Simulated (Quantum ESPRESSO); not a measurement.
## CdTe: band edges, effective masses and transport

How do electrons and holes move in CdTe? Find the band edges, their curvature and the transport coefficients against doping.

Method: DFT PBEsol, scalar-relativistic, plane waves, GBRV ultrasoft pseudopotentials, in Quantum ESPRESSO 7.5.

### 1. The starting structure

Symmetry: F-43m, No. 216, cubic system. Conventional cell: a = 6.482 Å, b = 6.482 Å, c = 6.482 Å, α = 90.00°, β = 90.00°, γ = 90.00°. Nearest to Cd lie 4 Te at 2.81 Å. Nearest to Te lie 4 Cd at 2.81 Å. Farther neighbours and most contacts between anions are not listed.

### 2. A first look on a coarse mesh

A cheap first run: it tells metal from semiconductor and sets the mesh and the occupations of what follows.

The input, probe.in:

```
&control
   calculation = 'scf'
   prefix = 'x'
   outdir = './tmp'
   pseudo_dir = './pseudo'
   tprnfor = .true.
   tstress = .true.
   verbosity = 'high'
/
&system
   ibrav = 0
   nat = 2
   ntyp = 2
   ecutwfc = 40.0
   ecutrho = 240.0
   occupations = 'smearing'
   smearing = 'gaussian'
   degauss = 0.01
/
&electrons
   conv_thr = 1.0d-07
   mixing_beta = 0.7
   electron_maxstep = 100
/
ATOMIC_SPECIES
 Cd    112.4140  Cd.upf
 Te    127.6000  Te.upf
CELL_PARAMETERS angstrom
     0.000000000    3.241000000    3.241000000
     3.241000000    0.000000000    3.241000000
     3.241000000    3.241000000    0.000000000
ATOMIC_POSITIONS crystal
 Cd     0.000000000   0.000000000   0.000000000
 Te     0.250000000   0.250000000   0.250000000
K_POINTS automatic
 6 6 6 0 0 0
```

On the command line:

```console
$ OMP_NUM_THREADS=1 mpirun -n 4 pw.x -nk 4 -in probe.in > probe.out
```

The program printed:

```text
Program PWSCF v.7.5

     This program is part of the open-source Quantum ESPRESSO suite
     for quantum simulation of materials; please cite
         "P. Giannozzi et al., J. Phys.:Condens. Matter 21 395502 (2009);
         "P. Giannozzi et al., J. Phys.:Condens. Matter 29 465901 (2017);
         "P. Giannozzi et al., J. Chem. Phys. 152 154105 (2020);
     in publications or presentations arising from this work. More details at

     Message from routine setup:
     using ibrav=0 with symmetry is DISCOURAGED, use correct ibrav instead

     G-vector sticks info
     --------------------
     sticks:   dense  smooth     PW     G-vecs:    dense   smooth      PW
     Sum        1237     835    253                28811    15665    2685

     Using Slab Decomposition

     bravais-lattice index     =            0
     lattice parameter (alat)  =       8.6615  a.u.
     unit-cell volume          =     459.4769 (a.u.)^3
     number of atoms/cell      =            2
     number of atomic types    =            2
     number of electrons       =        18.00
     number of Kohn-Sham states=           13
     kinetic-energy cutoff     =      40.0000  Ry
     charge density cutoff     =     240.0000  Ry
     scf convergence threshold =      1.0E-07
     mixing beta               =       0.7000
     number of iterations used =            8  plain     mixing
     Exchange-correlation= SLA  PW   PSX  PSC
                           (   1   4  10   8   0   0   0)

     celldm(1)=   8.661496  celldm(2)=   0.000000  celldm(3)=   0.000000
     celldm(4)=   0.000000  celldm(5)=   0.000000  celldm(6)=   0.000000

     crystal axes: (cart. coord. in units of alat)
               a(1) = (   0.000000   0.707107   0.707107 )
               a(2) = (   0.707107   0.000000   0.707107 )
               a(3) = (   0.707107   0.707107   0.000000 )

     reciprocal axes: (cart. coord. in units 2 pi/alat)
               b(1) = ( -0.707107  0.707107  0.707107 )
               b(2) = (  0.707107 -0.707107  0.707107 )
               b(3) = (  0.707107  0.707107 -0.707107 )

     PseudoPot. # 1 for Cd read from file:
     ./pseudo/Cd.upf
     Pseudo is Ultrasoft + core correction, Zval = 12.0
     Using radial grid of  889 points,  6 beta functions with:
                l(1) =   0
                l(2) =   0
                l(3) =   1
                l(4) =   1
                l(5) =   2
                l(6) =   2
     Q(r) pseudized with  6 coefficients,  rinner =    1.000   1.000   1.000
                                                       1.000   1.000

     PseudoPot. # 2 for Te read from file:
     ./pseudo/Te.upf
     Pseudo is Ultrasoft + core correction, Zval =  6.0
     Using radial grid of  891 points,  5 beta functions with:
                l(1) =   0
                l(2) =   0
                l(3) =   1
                l(4) =   1
                l(5) =   2
     Q(r) pseudized with  6 coefficients,  rinner =    1.800   1.800   1.800
                                                       1.800   1.800

     atomic species   valence    mass     pseudopotential
     Cd               12.00   112.41400     Cd( 1.00)
     Te                6.00   127.60000     Te( 1.00)

     24 Sym. Ops. (no inversion) found

                                    s                        frac. trans.

      isym =  1     identity

 cryst.   s( 1) = (     1          0          0      )
                  (     0          1          0      )
                  (     0          0          1      )

 cart.    s( 1) = (  1.0000000 -0.0000000  0.0000000 )
                  ( -0.0000000  1.0000000  0.0000000 )
                  ( -0.0000000  0.0000000  1.0000000 )

      isym =  2     180 deg rotation - cart. axis [0,0,1]

 cryst.   s( 2) = (     0          1         -1      )
                  (     1          0         -1      )
                  (     0          0         -1      )

 cart.    s( 2) = ( -1.0000000  0.0000000  0.0000000 )
                  (  0.0000000 -1.0000000  0.0000000 )
                  (  0.0000000 -0.0000000  1.0000000 )

      isym =  3     180 deg rotation - cart. axis [0,1,0]

 cryst.   s( 3) = (     0         -1          1      )
                  (     0         -1          0      )
                  (     1         -1          0      )

 cart.    s( 3) = ( -1.0000000 -0.0000000 -0.0000000 )
                  (  0.0000000  1.0000000 -0.0000000 )
                  (  0.0000000  0.0000000 -1.0000000 )

      isym =  4     180 deg rotation - cart. axis [1,0,0]

 cryst.   s( 4) = (    -1          0          0      )
                  (    -1          0          1      )
                  (    -1          1          0      )

 cart.    s( 4) = (  1.0000000  0.0000000 -0.0000000 )
                  ( -0.0000000 -1.0000000 -0.0000000 )
                  ( -0.0000000 -0.0000000 -1.0000000 )

      isym =  5     120 deg rotation - cart. axis [-1,-1,-1]

 cryst.   s( 5) = (     0          0          1      )
[...]
cart.    s( 5) = (  0.0000000  1.0000000 -0.0000000 )
[...]
isym =  6     120 deg rotation - cart. axis [-1,1,1]

 cryst.   s( 6) = (     1         -1          0      )
[...]
cart.    s( 6) = ( -0.0000000 -1.0000000 -0.0000000 )
[...]
isym =  7     120 deg rotation - cart. axis [1,1,-1]

 cryst.   s( 7) = (    -1          1          0      )
[...]
cart.    s( 7) = ( -0.0000000  1.0000000  0.0000000 )
[...]
isym =  8     120 deg rotation - cart. axis [1,-1,1]

 cryst.   s( 8) = (     0          0         -1      )
[...]
cart.    s( 8) = (  0.0000000 -1.0000000  0.0000000 )
[...]
isym =  9     120 deg rotation - cart. axis [1,1,1]

 cryst.   s( 9) = (     0          1          0      )
[...]
cart.    s( 9) = ( -0.0000000  0.0000000  1.0000000 )
[...]
isym = 10     120 deg rotation - cart. axis [-1,1,-1]

 cryst.   s(10) = (    -1          0          1      )
[...]
cart.    s(10) = (  0.0000000 -0.0000000  1.0000000 )
[...]
isym = 11     120 deg rotation - cart. axis [1,-1,-1]

 cryst.   s(11) = (     1          0         -1      )
[...]
cart.    s(11) = (  0.0000000  0.0000000 -1.0000000 )
[...]
isym = 12     120 deg rotation - cart. axis [-1,-1,1]

 cryst.   s(12) = (     0         -1          0      )
[...]
cart.    s(12) = ( -0.0000000 -0.0000000 -1.0000000 )
[...]
-6.0756  -3.1686  -3.1686  -3.1274  -2.9514  -2.9329   3.2386   4.4013
     4.4013   7.4444   8.6057  10.4920  10.4920

     occupation numbers
     1.0000   1.0000   1.0000   1.0000   1.0000   1.0000   1.0000   1.0000
     1.0000   0.0000   0.0000   0.0000   0.0000

          k = 0.3536 0.1179-0.1179 (  1971 PWs)   bands (ev):

    -5.9040  -3.1430  -3.1313  -2.9953  -2.9251  -2.8735   1.8482   3.8682
     3.9867   7.8035   8.9630  10.6446  11.0719

     occupation numbers
     1.0000   1.0000   1.0000   1.0000   1.0000   1.0000   1.0000   1.0000
     1.0000   0.0000   0.0000   0.0000   0.0000

          k =-0.2357-0.4714 0.4714 (  1962 PWs)   bands (ev):

    -5.7686  -3.1281  -3.1155  -2.9570  -2.9260  -2.5730   0.7484   3.3343
     3.9039   7.7039   9.6214  10.8849  11.5235

     occupation numbers
     1.0000   1.0000   1.0000   1.0000   1.0000   1.0000   1.0000   1.0000
     1.0000   0.0000   0.0000   0.0000   0.0000

          k =-0.1179-0.3536 0.3536 (  1960 PWs)   bands (ev):

    -5.8020  -3.1297  -3.1292  -2.9434  -2.9422  -2.6573   1.0164   3.1974
     4.2059   7.7629   9.8646  10.5843  11.2766

     occupation numbers
     1.0000   1.0000   1.0000   1.0000   1.0000   1.0000   1.0000   1.0000
     1.0000   0.0000   0.0000   0.0000   0.0000

          k = 0.0000-0.2357 0.2357 (  1957 PWs)   bands (ev):

[...]
occupation numbers
[...]
k = 0.4714 0.0000-0.0000 (  1980 PWs)   bands (ev):

[...]
occupation numbers
[...]
k =-0.1179-0.5893 0.5893 (  1965 PWs)   bands (ev):

[...]
occupation numbers
[...]
k =-0.0000-0.4714 0.4714 (  1963 PWs)   bands (ev):

[...]
occupation numbers
[...]
k =-0.7071 0.0000 0.0000 (  1964 PWs)   bands (ev):

    -5.6726  -3.0505  -3.0383  -3.0383  -2.9040  -2.4643   0.6600   3.1259
     3.1259   7.4872   7.5822  13.7260  14.1736

     occupation numbers
     1.0000   1.0000   1.0000   1.0000   1.0000   1.0000   1.0000   1.0000
     1.0000   0.0000   0.0000   0.0000   0.0000

          k =-0.2357-0.4714 0.7071 (  1961 PWs)   bands (ev):

    -5.7702  -3.1092  -3.1008  -2.9843  -2.9251  -2.6348   1.1847   2.9074
     3.6761   8.5173   9.0607  10.2146  12.3942

     occupation numbers
     1.0000   1.0000   1.0000   1.0000   1.0000   1.0000   1.0000   1.0000
     1.0000   0.0000   0.0000   0.0000   0.0000

          k =-0.1179-0.3536 0.5893 (  1962 PWs)   bands (ev):

    -5.7054  -3.1015  -3.0854  -2.9662  -2.9347  -2.4444   0.7876   2.5899
     3.3886   8.6503   9.5354  10.6867  12.2588

     occupation numbers
     1.0000   1.0000   1.0000   1.0000   1.0000   1.0000   1.0000   1.0000
     1.0000   0.0000   0.0000   0.0000   0.0000

          k =-0.7071 0.2357 0.0000 (  1948 PWs)   bands (ev):

    -5.6738  -3.0716  -3.0712  -2.9904  -2.9236  -2.3977   0.7444   2.7734
     2.8524   8.6464   8.6948  11.6571  11.9002

     occupation numbers
     1.0000   1.0000   1.0000   1.0000   1.0000   1.0000   1.0000   1.0000
     1.0000   0.0000   0.0000   0.0000   0.0000

     the Fermi energy is     5.3597 ev

!    total energy              =    -140.97452539 Ry
     estimated scf accuracy    <       0.00000010 Ry
     smearing contrib. (-TS)   =      -0.00000031 Ry
     internal energy E=F+TS    =    -140.97452508 Ry

     The total energy is F=E-TS. E is the sum of the following terms:
     one-electron contribution =     -46.48481571 Ry
     hartree contribution      =      35.71222066 Ry
     xc contribution           =     -53.40070307 Ry
     ewald contribution        =     -76.80122696 Ry

     convergence has been achieved in   8 iterations

     negative rho (up, down):  2.241E-02 0.000E+00

     Forces acting on atoms (cartesian axes, Ry/au):

     atom    1 type  1   force =    -0.00000000    0.00000000    0.00000000
     atom    2 type  2   force =     0.00000000   -0.00000000   -0.00000000
     The non-local contrib.  to forces
     atom    1 type  1   force =     0.00000000   -0.00000000    0.00000000
     atom    2 type  2   force =    -0.00000000   -0.00000000    0.00000000
     The ionic contribution  to forces
     atom    1 type  1   force =    -0.00000000   -0.00000000   -0.00000000
     atom    2 type  2   force =    -0.00000000    0.00000000   -0.00000000
     The local contribution  to forces
     atom    1 type  1   force =    -0.00000000   -0.00000000   -0.00000000
     atom    2 type  2   force =     0.00000000    0.00000000   -0.00000000
     The core correction contribution to forces
     atom    1 type  1   force =     0.00000000   -0.00000000    0.00000000
     atom    2 type  2   force =    -0.00000000   -0.00000000    0.00000000
     The Hubbard contrib.    to forces
     atom    1 type  1   force =     0.00000000    0.00000000    0.00000000
     atom    2 type  2   force =     0.00000000    0.00000000    0.00000000
     The SCF correction term to forces
     atom    1 type  1   force =     0.00000000    0.00000000   -0.00000000
     atom    2 type  2   force =     0.00000000   -0.00000000   -0.00000000

     Total force =     0.000000     Total SCF correction =     0.000000

     Computing stress (Cartesian axis) and pressure

     negative rho (up, down):  2.241E-02 0.000E+00
          total   stress  (Ry/bohr**3)                   (kbar)     P=        1.31
   0.00000892   0.00000000   0.00000000            1.31        0.00        0.00
   0.00000000   0.00000892   0.00000000            0.00        1.31        0.00
   0.00000000   0.00000000   0.00000892            0.00        0.00        1.31

     kinetic stress (kbar)   6944.08     -0.00     -0.00
                               -0.00   6944.08      0.00
                               -0.00      0.00   6944.08

     local   stress (kbar)   3939.93     -0.00      0.00
                               -0.00   3939.93      0.00
                                0.00      0.00   3939.93

     nonloc. stress (kbar)  -3597.33     -0.00      0.00
                               -0.00  -3597.33      0.00
                                0.00      0.00  -3597.33

     hartree stress (kbar)   3811.18     -0.00     -0.00
                               -0.00   3811.18      0.00
                               -0.00      0.00   3811.18

     exc-cor stress (kbar)   8469.35      0.00     -0.00
                                0.00   8469.35     -0.00
                               -0.00     -0.00   8469.35

     corecor stress (kbar) -11369.72      0.00      0.00
                                0.00 -11369.72      0.00
                                0.00      0.00 -11369.72

     ewald   stress (kbar)  -8196.17      0.00      0.00
                                0.00  -8196.17      0.00
                                0.00      0.00  -8196.17

     hubbard stress (kbar)      0.00      0.00      0.00
                                0.00      0.00      0.00
                                0.00      0.00      0.00

     DFT-D   stress (kbar)      0.00      0.00      0.00
[...]
XDM     stress (kbar)      0.00      0.00      0.00
[...]
dft-nl  stress (kbar)      0.00      0.00      0.00
                                0.00      0.00      0.00
                                0.00      0.00      0.00

     TS-vdW  stress (kbar)      0.00      0.00      0.00
                                0.00      0.00      0.00
                                0.00      0.00      0.00

     MDB     stress (kbar)      0.00      0.00      0.00
                                0.00      0.00      0.00
                                0.00      0.00      0.00

     3D-RISM stress (kbar)      0.00      0.00      0.00
                                0.00      0.00      0.00
                                0.00      0.00      0.00

     Writing all to output data dir ./tmp/x.save/ :
     XML data file, charge density, pseudopotentials, collected wavefunctions

   JOB DONE.
```

Run time: 4 s. Hardware: 4 MPI ranks of Arm Neoverse V1, shared host; peak memory 0.08 GiB; 16 s of CPU time.

Numbers from this step:

```
free energy                  : -1918.0561 eV
energy per atom              : -959.0281 eV
volume per atom              : 34.04 Å³
pressure                     : 0.131 GPa
gap on the ground-state mesh : 0.6478 eV
```

The cell starts near rest (0.1 GPa), and the mesh shows a gap of 0.65 eV.

[end of part 1 of 6]

[Launcher and loader lines and one remark on files are left out of these logs.]

[Logs are printed without paths, hosts, clocks, repeated set-up lines and the standing remarks that a program may print on its own settings, such as how far it seeks lower states.]

[Hosts, paths, dates, database ids (printed as entryN), source tags and the programs' standing remarks are cut or masked in the printed files.]
